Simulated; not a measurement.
# Transmission past a defect: (2,2) C nanotube, F placed on top of one C, part 2 of 4

What does the defect do to the conductance?

DFT PBE, plane waves, PAW; relaxation of a wire's period (the session's first sound run).

So far. Step 2 (Relaxation of atoms and period): The cell's length comes to 2.582 Å with spin left out.

**3. The perfect wire**

This step: DFT PBE, plane waves, PAW; channels and complex bands of a perfect wire.

At the relaxed period the Bloch states of the perfect wire are found at each energy: those that move forward count the open channels, and those that decay describe how a disturbance dies away inside the wire itself. An energy step of 0.05 eV is too coarse for the program's thermal average, and saves time.

The input, input.yaml:

```yaml
crystal:
  lattice:
    - [9.512, 0.0, 0.0]
    - [0.0, 9.512, 0.0]
    - [0.0, 0.0, 2.5823564504]
  atoms:
    - { symbol: C, position: [0.623207161, 0.582076958, 0.0] }
    - { symbol: C, position: [0.634051142, 0.436873265, 0.0] }
    - { symbol: C, position: [0.417923042, 0.623207161, 0.5] }
    - { symbol: C, position: [0.563126735, 0.634051142, 0.5] }
    - { symbol: C, position: [0.436873265, 0.365948858, 0.5] }
    - { symbol: C, position: [0.582076958, 0.376792839, 0.5] }
    - { symbol: C, position: [0.365948858, 0.563126735, 0.0] }
    - { symbol: C, position: [0.376792839, 0.417923042, 0.0] }
kpoints:
  mp_grid: { grid: [1, 1, 31] }
scf:
  occupations: { method: fermi_dirac, width: 0.05 }
hamiltonian:
  xc: pbe
output:
  transmission:
    e_range: [-1.5, 1.5]
    de: 0.05
    kmesh: [1, 1]
    reduced_basis: true
    leads: [[0, 0]]
basis:
  ecutwfc: "340 eV"
```

The run is started by

```console
$ dft run input.yaml --threads 8 --pin off --max-ram 16384MiB --backend cpu --events-out ev --progress --plain --runs-dir out
```

Numbers of over 12 decimals in the logs are rounded to 6 here.

The log of the run:

```text
Warning: basis.ecutwfc = 340 eV is below the records' recommended 420 eV, and the density's cutoff is lower with it unless basis.ecutrho_ratio is high enough to keep the records' density cutoff: compare with a run at a higher cutoff
[...]
Crystal: 8 atoms, lattice volume = 233.647 Å³
Basis set: ecut = 340 eV, 3311 PW (Γ)
Bands: 24, of which v1, the nominal top of the filled ones, is band 16 counted from 1 (15 counted from 0)
Symmetry: 8 space group operations
[...]
k-points: 16 of 31
[...]
SCF iter   1: F=—  HF=-1998.673002 eV  |F-HF|=—  |Δ(HF+E_count)|=         —  Δρ=8.38e-3  dr2=8.84e-2  ethr=1.77e-3  ⟨swp⟩=8.2  Hψ=2448  notcnv=0  defer=2
[...]
SCF iter   7: F=-1998.671605 eV  HF=-1998.671605 eV  |F-HF|=2.05e-9  |Δ(HF+E_count)|=   6.22e-8  Δρ=9.57e-7  dr2=2.79e-9  ethr=2.20e-10  ⟨swp⟩=2.7  Hψ=1269  notcnv=0
SCF 1 converged in 7 iterations: F = -1998.671605 eV  dr2 = 2.79e-9
[...]
transmission: 4 of 4 steps passed
SCF converged after 7 iterations
Free energy (F): -1998.671605 eV
[...]
Internal energy: -1998.645069 eV  (E = F + TS)
E sigma→0 (E₀):  -1998.658337 eV
Entropy (-TS):   -0.026535 eV (-3.317 meV/atom)
Fermi energy:    -0.936563 eV
[...]
--- Band table (eV; the first three rows and the last of 16) ---
  k-point 0: bands = [... 12 lower, -4.7336, -4.5570, -3.5478, -1.2286, -0.2153, 0.8679, 2.1658, 2.1658, ... 4 higher]
  k-point 1: bands = [... 12 lower, -4.7202, -4.5816, -3.6202, -1.1948, -0.2020, 0.8786, 2.1693, 2.1693, ... 4 higher]
  k-point 2: bands = [... 12 lower, -4.6808, -4.6550, -3.8308, -1.1104, -0.1640, 0.9084, 2.1672, 2.1672, ... 4 higher]
  k-point 15: bands = [... 12 lower, -5.1087, -4.6333, -2.7688, -2.7688, -0.9268, -0.9268, 1.6159, 1.6875, ... 4 higher]
--- Transmission ---
  basis      : 641 plane waves across, 4 finite elements along
  points     : 1, standing for a mesh of 1 x 1
  energies   : 61 from -1.500000 to 1.500000 eV about the Fermi level, 0.050000 eV apart; the leads are filled to 0.000000 eV, and channels, transmission and decay are at 0.000000 eV
  crystal 0  : C8, at the sites [0, 0], period 2.5824 Å: whole cells are its period
    offset         : up to 0.0000 Å between an atom of the period and one for which it stands
    channels       : 2.000000e0 a spin
    conductance    : none, the energies end too early or step too widely for 300 K: set another output.transmission.e_range or a lower de, or, where they end at an eighth of basis.ecutwfc, a higher one
```

Wall time 67 s (8 threads of Arm Neoverse V2, shared host); peak memory 4.4 GiB; 8.1 min of CPU time.

This step gave:

| Item | Value |
| --- | --- |
| energy at zero smearing | -1998.6583 eV |
| channels at the energy nearest the Fermi level, one spin | 2 |
| band gap | 0 eV |

Open channels of the lead, one spin against energy, zero at the Fermi level:

| energy (eV) | open channels of the lead, one spin |
| --- | --- |
| -1.50 | 1 |
| -1.35 | 1 |
| -1.20 | 1 |
| -1.05 | 1 |
| -0.95 | 1 |
| -0.80 | 1 |
| -0.65 | 1 |
| -0.50 | 1 |
| -0.35 | 1 |
| -0.20 | 2 |
| -0.05 | 2 |
| 0.00 | 2 |
| 0.05 | 2 |
| 0.20 | 2 |
| 0.35 | 2 |
| 0.50 | 2 |
| 0.65 | 2 |
| 0.80 | 3 |
| 0.95 | 3 |
| 1.05 | 3 |
| 1.20 | 3 |
| 1.35 | 3 |
| 1.50 | 3 |

The slowest values at each energy, most degenerate partners merged, listed up to 1.5 1/Å. Table of Im kz of the slowest decaying states by energy, zero at the Fermi level:

| energy (eV) | decay 1 (Å⁻¹) | decay 2 (Å⁻¹) | decay 3 (Å⁻¹) | decay 4 (Å⁻¹) |
| --- | --- | --- | --- | --- |
| -1.50 | 0.184 | 0.285 | 0.306 | 0.411 |
| -1.35 | 0.207 | 0.296 | 0.300 | 0.413 |
| -1.20 | 0.220 | 0.220 | 0.283 | 0.314 |
| -1.05 | 0.225 | 0.269 | 0.327 | 0.417 |
| -0.90 | 0.224 | 0.251 | 0.338 | 0.418 |
| -0.75 | 0.217 | 0.227 | 0.349 | 0.419 |
| -0.60 | 0.196 | 0.203 | 0.359 | 0.419 |
| -0.45 | 0.147 | 0.183 | 0.368 | 0.419 |
| -0.30 | 0.154 | 0.376 | 0.419 | 0.672 |
| -0.15 | 0.109 | 0.383 | 0.419 | 0.624 |
| 0.00 | 0.0658 | 0.390 | 0.418 | 0.570 |
| 0.15 | 0.162 | 0.396 | 0.416 | 0.509 |
| 0.30 | 0.214 | 0.401 | 0.415 | 0.439 |
| 0.45 | 0.253 | 0.352 | 0.406 | 0.413 |
| 0.60 | 0.233 | 0.286 | 0.410 | 0.410 |
| 0.75 | 0.314 | 0.407 | 0.413 | 0.692 |
| 0.90 | 0.339 | 0.404 | 0.415 | 0.692 |
| 1.05 | 0.363 | 0.400 | 0.415 | 0.682 |
| 1.20 | 0.385 | 0.395 | 0.411 | 0.626 |
| 1.35 | 0.391 | 0.400 | 0.406 | 0.568 |
| 1.50 | 0.368 | 0.385 | 0.426 | 0.515 |

At the computed energy nearest the Fermi level there are 2 channels a spin.

(Part 2 of 4 ends here.)

[Logs are printed without paths, hosts, clocks, repeated set-up lines and the standing remarks that a program may print on its own settings, such as how far it seeks lower states.]

[Hosts, paths, dates, database ids (printed as entryN), source tags and the programs' standing remarks are cut or masked in the printed files.]
